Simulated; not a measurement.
**Random rock-salt alloy of LiF and LiH (64 atoms): cheaper and dearer calculations compared**

Aim: see how far forces, energy, pressure and gap of random rock-salt alloy of LiF and LiH (64 atoms) move when the settings change, and what each change costs. A setting counts as converged where the r.m.s. difference of forces stays under 1 % of the r.m.s. force.

Method: Kohn-Sham DFT, PBE, PAW (set soft_2), plane waves.

## Step 1: Set-up

The cell holds 64 atoms: 32 Li, 24 H and 8 F. Its edges and angles: a = 8.138 Å, b = 8.138 Å, c = 8.138 Å, α = 90.0°, β = 90.0°, γ = 90.0°. It derives from LiF (rock-salt) and LiH, repeated 2×2×2. Rock-salt LiF, 2 x 2 x 2 conventional cells, 24 of 32 F sites given to H at random (x = 0.750), lattice by Vegard's rule (a = 4.069 Å); not relaxed, displaced by a Gaussian of 0.02 Å.

What the set-up can't give: The host structure and its lattice constant were typed by rule, without a check against the phase diagram. Only the Γ point is sampled in the main run, in a cell whose shortest periodic width is 8 Å.

## Step 2: Plane-wave single point

This run is the reference for what follows, at a cutoff of 420 eV.

The input, input.yaml:

```yaml
crystal:
  lattice:
    - [8.138, 0.0, 0.0]
    - [0.0, 8.138, 0.0]
    - [0.0, 0.0, 8.138]
  atoms:
    - { symbol: Li, position: [0.9994, 0.0019, 0.99933] }
    - { symbol: H, position: [0.2476, 0.99982, 0.99748] }
    - { symbol: Li, position: [0.00057, 0.24557, 0.24974] }
    - { symbol: F, position: [0.2468, 0.24986, 0.24851] }
    - { symbol: Li, position: [0.2507, 0.0014, 0.24704] }
    - { symbol: H, position: [0.99766, 0.99887, 0.25478] }
    - { symbol: Li, position: [0.25313, 0.24826, 0.99544] }
    - { symbol: H, position: [0.99766, 0.25236, 0.00042] }
    - { symbol: Li, position: [0.00312, 0.99959, 0.50193] }
    - { symbol: H, position: [0.25158, 0.99957, 0.50112] }
    - { symbol: Li, position: [0.99406, 0.2487, 0.7447] }
    - { symbol: H, position: [0.2501, 0.24931, 0.75112] }
    - { symbol: Li, position: [0.24451, 0.99749, 0.75001] }
    - { symbol: H, position: [0.00151, 0.99873, 0.74484] }
    - { symbol: Li, position: [0.25115, 0.24926, 0.5044] }
    - { symbol: F, position: [0.00105, 0.25093, 0.50175] }
    - { symbol: Li, position: [0.00288, 0.50434, 0.99792] }
    - { symbol: H, position: [0.24855, 0.49979, 0.99638] }
    - { symbol: Li, position: [0.99969, 0.75393, 0.24975] }
    - { symbol: H, position: [0.25224, 0.75273, 0.25221] }
    - { symbol: Li, position: [0.24956, 0.49994, 0.25353] }
    - { symbol: H, position: [0.99383, 0.5008, 0.2507] }
    - { symbol: Li, position: [0.24723, 0.74868, 0.00162] }
    - { symbol: H, position: [0.99983, 0.7487, 0.99731] }
    - { symbol: Li, position: [0.99872, 0.49845, 0.49663] }
    - { symbol: H, position: [0.2494, 0.4964, 0.50178] }
    - { symbol: Li, position: [0.00125, 0.74774, 0.75175] }
    - { symbol: F, position: [0.24995, 0.7477, 0.75304] }
    - { symbol: Li, position: [0.24635, 0.50349, 0.74742] }
    - { symbol: H, position: [0.00168, 0.49912, 0.75271] }
    - { symbol: Li, position: [0.25035, 0.74908, 0.49653] }
    - { symbol: F, position: [0.99905, 0.74837, 0.50105] }
    - { symbol: Li, position: [0.50345, 0.00578, 0.99985] }
    - { symbol: H, position: [0.74682, 0.99799, 0.99725] }
    - { symbol: Li, position: [0.50014, 0.24775, 0.24932] }
    - { symbol: F, position: [0.74748, 0.24912, 0.25082] }
    - { symbol: Li, position: [0.75448, 0.00135, 0.24767] }
    - { symbol: H, position: [0.50054, 0.999, 0.24747] }
    - { symbol: Li, position: [0.7544, 0.24838, 0.00192] }
    - { symbol: F, position: [0.49727, 0.25087, 0.99784] }
    - { symbol: Li, position: [0.49949, 0.99992, 0.50082] }
    - { symbol: H, position: [0.74984, 0.00138, 0.49876] }
    - { symbol: Li, position: [0.5005, 0.25011, 0.74796] }
    - { symbol: H, position: [0.74364, 0.25141, 0.74915] }
    - { symbol: Li, position: [0.74746, 0.00303, 0.75461] }
    - { symbol: H, position: [0.50149, 0.99487, 0.74854] }
    - { symbol: Li, position: [0.74351, 0.24523, 0.49985] }
    - { symbol: H, position: [0.49505, 0.25161, 0.49997] }
    - { symbol: Li, position: [0.50026, 0.49927, 0.00174] }
    - { symbol: H, position: [0.75374, 0.49783, 0.99747] }
    - { symbol: Li, position: [0.50063, 0.75219, 0.24648] }
    - { symbol: H, position: [0.74699, 0.74782, 0.25265] }
    - { symbol: Li, position: [0.74869, 0.49995, 0.2502] }
    - { symbol: H, position: [0.49957, 0.49634, 0.2498] }
    - { symbol: Li, position: [0.75022, 0.75116, 0.99881] }
    - { symbol: H, position: [0.5022, 0.74979, 0.99873] }
    - { symbol: Li, position: [0.49948, 0.5046, 0.49926] }
    - { symbol: F, position: [0.74945, 0.50135, 0.49471] }
    - { symbol: Li, position: [0.50029, 0.74983, 0.74819] }
    - { symbol: F, position: [0.7504, 0.74917, 0.74904] }
    - { symbol: Li, position: [0.74949, 0.50095, 0.75066] }
    - { symbol: H, position: [0.50148, 0.49843, 0.74865] }
    - { symbol: Li, position: [0.74673, 0.75372, 0.50106] }
    - { symbol: H, position: [0.50025, 0.74914, 0.50082] }
kpoints:
  mp_grid: { grid: [1, 1, 1] }
hamiltonian:
  xc: pbe
scf:
  occupations: { method: fixed }
output:
  forces: true
  stress: true
  populations: true
  dos:
    method: { smearing: { sigma: 0.1 } }
    de: 0.1
    projected: { site_lists: { F: [F], H: [H], Li: [Li] } }
  eigenvalues: true
  write_density: true
  write_potential: true
  volumetric_format: npy
```

Started as:

```sh
$ dft run input.yaml --threads 4 --pin off --max-ram 8192MiB --backend cpu --events-out ev --progress --plain --runs-dir out
```

Numbers of over 12 decimals in the logs are rounded to 6 here.

Log:

```text
Engine: dft, aarch64-unknown-linux-gnu
Pseudopotentials: kind: paw
Pseudopotential: Li, paw, valence charge 3, recommended cutoff 420 eV (normal), Li.paw
Pseudopotential: H, paw, valence charge 1, recommended cutoff 420 eV (normal), H.paw
Pseudopotential: F, paw, valence charge 7, recommended cutoff 420 eV (normal), F.paw
Functional definition: PBE
  parameter kappa = 0.804
  parameter beta = 0.066725
  exchange = pbe_x(kappa = kappa, mu = beta*pi^2/3)
  correlation = pbe_c(beta = beta)
Crystal: 64 atoms, lattice volume = 538.956 Å³
Basis set: ecut = 420 eV, 10443 PW (Γ), exchange–correlation on 120×120×120 points (8 copies of the dense FFT grid, shifted against one another)
Bands: 152, of which v1, the nominal top of the filled ones, is band 88 counted from 1 (87 counted from 0)
Symmetry: 1 space group operations
Space group: P1 (ITA 1), of the structure as read, at distance tolerance 8.1e-5 Å
k-points: 1
Non-local potential: Li, projectors of the file, l = 0: 3, l = 1: 2, l = 2: 1
Non-local potential: H, projectors of the file, l = 0: 2, l = 1: 1
Non-local potential: F, projectors of the file, l = 0: 2, l = 1: 2, l = 2: 1
PAW form: soft (Blöchl's): semilocal exchange-correlation on the pseudo side does not see the compensation charge
PAW one-centre angular grid: Li, 110 points (default); XC on 64 Gauss nodes
PAW one-centre angular grid: H, 110 points (default); XC on 64 Gauss nodes
PAW one-centre angular grid: F, 110 points (default); XC on 64 Gauss nodes
Initial density: superposition of atomic densities (neutral atoms: chi_scale 0, normalization atom), corrected by the library's trained network
Initial wavefunctions: pseudopotential atomic-orbital guess
Functional: x = pbe(κ = 0.804, μ = 0.219515), c = pbe(β = 0.066725)
SCF iter   1: F=—  HF=-13440.918620 eV  |F-HF|=—  |Δ(HF+E_count)|=         —  Δρ=2.33e-3  dr2=3.82e-2  ethr=1.77e-3  ⟨swp⟩=5.0  Hψ=525  notcnv=0  defer=60
preconditioner: auto → Resta (q_TF=auto, 2.264 Å⁻¹)  ε∞=2.5  [insulator: Δε(μ)=4.135 eV  Ē_g=12.828 eV  n_scr=92 (ndim 8)  ℏωp=15.7 eV  f_vac=0.000  ε∞_Penn≈2.5]
SCF iter   2: F=—  HF=-13440.910144 eV  |F-HF|=—  |Δ(HF+E_count)|=   8.48e-3  Δρ=1.20e-3  dr2=8.47e-3  ethr=2.17e-5  ⟨swp⟩=2.0  Hψ=211  notcnv=0  defer=62
SCF iter   3: F=—  HF=-13440.910590 eV  |F-HF|=—  |Δ(HF+E_count)|=   4.46e-4  Δρ=6.55e-4  dr2=1.77e-3  ethr=4.81e-6  ⟨swp⟩=2.0  Hψ=153  notcnv=0  defer=62
SCF iter   4: F=—  HF=-13440.910480 eV  |F-HF|=—  |Δ(HF+E_count)|=   1.09e-4  Δρ=1.51e-4  dr2=7.73e-5  ethr=1.00e-6  ⟨swp⟩=2.0  Hψ=154  notcnv=0  defer=62
SCF iter   5: F=—  HF=-13440.912273 eV  |F-HF|=—  |Δ(HF+E_count)|=   1.79e-3  Δρ=3.48e-5  dr2=4.22e-6  ethr=4.39e-8  ⟨swp⟩=2.0  Hψ=184  notcnv=0  defer=59
SCF iter   6: F=—  HF=-13440.912274 eV  |F-HF|=—  |Δ(HF+E_count)|=   1.18e-6  Δρ=1.68e-5  dr2=9.13e-7  ethr=2.40e-9  ⟨swp⟩=2.0  Hψ=149  notcnv=0  defer=60
SCF iter   7: F=—  HF=-13440.912274 eV  |F-HF|=—  |Δ(HF+E_count)|=   1.94e-8  Δρ=5.37e-6  dr2=1.18e-7  ethr=5.19e-10  ⟨swp⟩=2.0  Hψ=144  notcnv=0  defer=61
SCF iter   8: F=-13440.912274 eV  HF=-13440.912274 eV  |F-HF|=2.56e-9  |Δ(HF+E_count)|=   9.54e-8  Δρ=8.54e-7  dr2=2.88e-9  ethr=5.68e-11  ⟨swp⟩=23.0  Hψ=1565  notcnv=0
SCF 1 converged in 8 iterations: F = -13440.912274 eV  dr2 = 2.88e-9
  greatest PAW one-centre occupation: 1.000 electrons in one spin orbital (limit 2), on the Li atom at site 24 (counted from 0), in its partial waves of l = 0
SCF converged after 8 iterations
Free energy (F): -13440.912274 eV
Harris-Foulkes:  -13440.912274 eV  (|F-HF|=2.56e-9)
Internal energy: -13440.912274 eV  (E = F + TS)
E sigma→0 (E₀):  -13440.912274 eV
Fermi energy:    1.428557 eV
--- Per-component energies (eV) ---
  E_band       = -3282.225939
  E_kinetic    = 2700.289625
  E_local      = -10433.820481  (includes V_loc(G=0)·N_el)
  E_nonlocal   = -440.267983
  E_hartree    = 3704.303390
  E_xc         = -1217.602289
  E_vxc        = -1565.518725  (∫ρ·V_xc dr)
  E_paw        = -2289.912851  (= ΣΔE_a)
  E_vpaw       = -951.505210  (= ΣTr[D̂ρ^β])
  E_aug_tail   = -0.008061  (compensation charges beyond the density's cutoff)
  E_ewald      = -5463.893624
  E_smearing   = -0.000000  (= −TS)
  E_closure    = -0.000000  (closes the sum)
  Σ components = -13440.912274   (vs F -13440.912274, Δ=0.00e0)
--- Forces (eV/Å), atoms counted from 1 ---
  atom   1  Li     0.05902962    -0.01081569    -0.04948087
  atom   2  H     -0.01089596     0.00192946     0.05520591
  atom   3  Li     0.01123872     0.14832946     0.06071976
  atom   4  F      0.06538292    -0.06158398     0.01294756
  atom   5  Li     0.02576393     0.02850741     0.04845097
  atom   6  H      0.03995077     0.00895575    -0.17214286
  atom   7  Li    -0.10075238     0.08652404     0.06417655
  atom   8  H     -0.00077045    -0.14545093    -0.08053379
  atom   9  Li    -0.06522134    -0.02414412    -0.00748189
  atom  10  H      0.01306781    -0.01775528    -0.03520373
  atom  11  Li     0.11809276     0.06569863     0.05896684
  atom  12  H     -0.04023809    -0.03467459    -0.07650694
  atom  13  Li     0.13971932     0.00254715     0.01256834
  atom  14  H     -0.06321054     0.04269486     0.17944077
[...]
atom  63  Li     0.11396716    -0.12903007    -0.00469798
  atom  64  H     -0.05158141     0.03539931    -0.08712291
  max |Σ_I F_I| component: 5.43e-5 eV/Å
--- Stress (GPa, compression-positive) ---
       -0.358955       0.011992      -0.002632
        0.011992      -0.613139      -0.045961
       -0.002632      -0.045961      -0.299371
  P = ⅓ Tr σ = -0.4238 GPa (-4.238 kbar)
--- Band table (eV) ---
  k-point 0: bands = ["-43.0163", "-42.9872", "-42.9767", "-42.9737", [... 136 levels ...], "13.0884", "13.2142", "13.3832", "13.4941", "13.6036", "13.7252", "13.7751", "13.9788", "14.0610", "14.1066", "14.2618", "14.3477"]
--- Löwdin populations: 64 sites ---
  site symbol       q [e]
     0     Li      2.3932
     1      H      1.5674
     2     Li      2.2980
[...]
63      H      1.5756
  spilling = 0.008294 (of n_electrons = 176.000000)
```

Elapsed: 2.8 s, on 4 threads of Arm Neoverse V2, shared host; peak memory 0.57 GiB.

Numbers from this run:

* free energy: -13440.9123 eV
* free energy per atom: -210.0143 eV/atom
* SCF cycles: 8
* pressure: -0.4238 GPa
* r.m.s. force component: 0.07627 eV/Å
* longest force: 0.2118 eV/Å
* Fermi energy: 1.429 eV
* gap (highest filled to lowest empty level): 4.115 eV
* spilling of the projection: 0.008294

The r.m.s. force component of 0.076 eV/Å and the pressure of -0.42 GPa set the scale for the differences below.

## Step 3: K-mesh 2×2×2

A denser mesh tests the sampling of the Brillouin zone.

input.yaml, as its differences from that of step 2:

```diff
@@ -8,3 +8,3 @@
 kpoints:
-  mp_grid: { grid: [1, 1, 1] }
+  mp_grid: { grid: [2, 2, 2] }
 hamiltonian:
@@ -22,4 +22 @@
   eigenvalues: true
-  write_density: true
-  write_potential: true
-  volumetric_format: npy
```

Log:

```text
[...]
Crystal: 64 atoms, lattice volume = 538.956 Å³
Basis set: ecut = 420 eV, 10443 PW (Γ), exchange–correlation on 120×120×120 points (8 copies of the dense FFT grid, shifted against one another)
Bands: 152, of which v1, the nominal top of the filled ones, is band 88 counted from 1 (87 counted from 0)
Symmetry: 1 space group operations
[...]
k-points: 8
[...]
SCF iter   1: F=—  HF=-13441.735904 eV  |F-HF|=—  |Δ(HF+E_count)|=         —  Δρ=1.02e-3  dr2=8.47e-3  ethr=1.77e-3  ⟨swp⟩=5.0  Hψ=4210  notcnv=0  defer=477
[...]
SCF iter   7: F=—  HF=-13441.736738 eV  |F-HF|=—  |Δ(HF+E_count)|=   2.45e-7  Δρ=5.59e-6  dr2=1.03e-7  ethr=5.68e-11  ⟨swp⟩=17.6  Hψ=9490  notcnv=0
SCF iter   8: F=-13441.736738 eV  HF=-13441.736738 eV  |F-HF|=1.02e-8  |Δ(HF+E_count)|=   2.52e-9  Δρ=2.32e-6  dr2=1.82e-8  ethr=5.68e-11  ⟨swp⟩=3.0  Hψ=2338  notcnv=0
SCF 1 converged in 8 iterations: F = -13441.736738 eV  dr2 = 1.82e-8
[...]
SCF converged after 8 iterations
Free energy (F): -13441.736738 eV
[...]
Internal energy: -13441.736738 eV  (E = F + TS)
E sigma→0 (E₀):  -13441.736738 eV
Fermi energy:    1.385244 eV
[...]
Σ components = -13441.736738   (vs F -13441.736738, Δ=0.00e0)
--- Forces (eV/Å), atoms counted from 1 ---
  atom   1  Li     0.05045945    -0.02396642    -0.04782583
  atom   2  H     -0.02588273    -0.01756250     0.05849399
  atom   3  Li     0.01571684     0.15596596     0.06540721
  atom   4  F      0.06059197    -0.05891401     0.01727272
[...]
atom  64  H     -0.06897965     0.05429701    -0.07269652
  max |Σ_I F_I| component: 6.07e-5 eV/Å
--- Stress (GPa, compression-positive) ---
       -0.919187       0.007508      -0.007035
        0.007508      -0.936319      -0.031160
       -0.007035      -0.031160      -0.934512
  P = ⅓ Tr σ = -0.9300 GPa (-9.300 kbar)
--- Band table (eV; the first three rows and the last of 8) ---
[...]
--- Löwdin populations: 64 sites ---
  site symbol       q [e]
     0     Li      2.3805
     1      H      1.5722
     2     Li      2.2915
[...]
63      H      1.5751
  spilling = 0.009286 (of n_electrons = 176.000000)
```

Elapsed: 17 s, on 4 threads; peak memory 2.1 GiB.

Forces differ from the reference by 17 meV/Å r.m.s., 22 % of their size, far over a tolerance of 1 %; the energy by -13 meV/atom, the pressure by -0.51 GPa and the gap by +0.034 eV. This is the tighter run, so the reference isn't converged in this setting (nor is this run shown to be).

## Step 4: Own harder PAW set (1050 eV)

Another set of potentials is tried, to see how much of the result hangs on them. Both sets freeze the same number of core electrons. Besides, the cutoff goes from 420 to 1050 eV.

This step: Kohn-Sham DFT, PBE, PAW (dft set), plane waves.

input.yaml, as its differences from that of step 3:

```diff
@@ -8,5 +8,6 @@
 kpoints:
-  mp_grid: { grid: [2, 2, 2] }
+  mp_grid: { grid: [1, 1, 1] }
 hamiltonian:
   xc: pbe
+  pseudopotentials: { kind: paw, source: dft }
 scf:
```

Log:

```text
[...]
Crystal: 64 atoms, lattice volume = 538.956 Å³
Basis set: ecut = 1050 eV, 41851 PW (Γ), exchange–correlation on 180×180×180 points (8 copies of the dense FFT grid, shifted against one another)
Bands: 152, of which v1, the nominal top of the filled ones, is band 88 counted from 1 (87 counted from 0)
Symmetry: 1 space group operations
[...]
k-points: 1
[...]
SCF iter   1: F=—  HF=-13507.240339 eV  |F-HF|=—  |Δ(HF+E_count)|=         —  Δρ=2.64e-1  dr2=4.54e2  ethr=3.10e-3  ⟨swp⟩=6.0  Hψ=568  notcnv=0  defer=59
[...]
SCF iter  11: F=—  HF=-13441.202169 eV  |F-HF|=—  |Δ(HF+E_count)|=   5.11e-4  Δρ=1.06e-5  dr2=3.55e-7  ethr=2.24e-9  ⟨swp⟩=2.0  Hψ=240  notcnv=0  defer=62
SCF iter  12: F=-13441.202170 eV  HF=-13441.202170 eV  |F-HF|=1.77e-8  |Δ(HF+E_count)|=   1.72e-7  Δρ=3.79e-6  dr2=4.27e-8  ethr=5.68e-11  ⟨swp⟩=20.0  Hψ=1444  notcnv=0
SCF 1 converged in 12 iterations: F = -13441.202170 eV  dr2 = 4.27e-8
[...]
SCF converged after 12 iterations
Free energy (F): -13441.202170 eV
[...]
Internal energy: -13441.202170 eV  (E = F + TS)
E sigma→0 (E₀):  -13441.202170 eV
Fermi energy:    1.297061 eV
[...]
Σ components = -13441.202170   (vs F -13441.202170, Δ=0.00e0)
--- Forces (eV/Å), atoms counted from 1 ---
  atom   1  Li     0.05908225    -0.01066753    -0.04944103
  atom   2  H     -0.01066927     0.00239713     0.05506419
  atom   3  Li     0.01092600     0.14818123     0.06120448
  atom   4  F      0.06570449    -0.06156985     0.01302321
[...]
atom  64  H     -0.05118596     0.03509174    -0.08642423
  max |Σ_I F_I| component: 8.40e-5 eV/Å
--- Stress (GPa, compression-positive) ---
       -0.388712       0.011953      -0.002656
        0.011953      -0.642075      -0.045831
       -0.002656      -0.045831      -0.327479
  P = ⅓ Tr σ = -0.4528 GPa (-4.528 kbar)
--- Band table (eV) ---
[...]
--- Löwdin populations: 64 sites ---
  site symbol       q [e]
     0     Li      2.3890
     1      H      1.5719
     2     Li      2.2938
[...]
63      H      1.5800
  spilling = 0.008566 (of n_electrons = 176.000000)
```

It took 11 s on 4 threads; peak memory 1.5 GiB.

Keys that differ from the reference: hamiltonian.pseudopotentials.kind = "paw" and hamiltonian.pseudopotentials.source = "dft".

Forces differ from the reference by 0.35 meV/Å r.m.s., 0.45 % of their size; the pressure by -0.029 GPa.

(Continued in part 2 of 3.)

[Logs are printed without paths, hosts, clocks, repeated set-up lines and the standing remarks that a program may print on its own settings, such as how far it seeks lower states.]

[Hosts, paths, dates, database ids (printed as entryN), source tags and the programs' standing remarks are cut or masked in the printed files.]
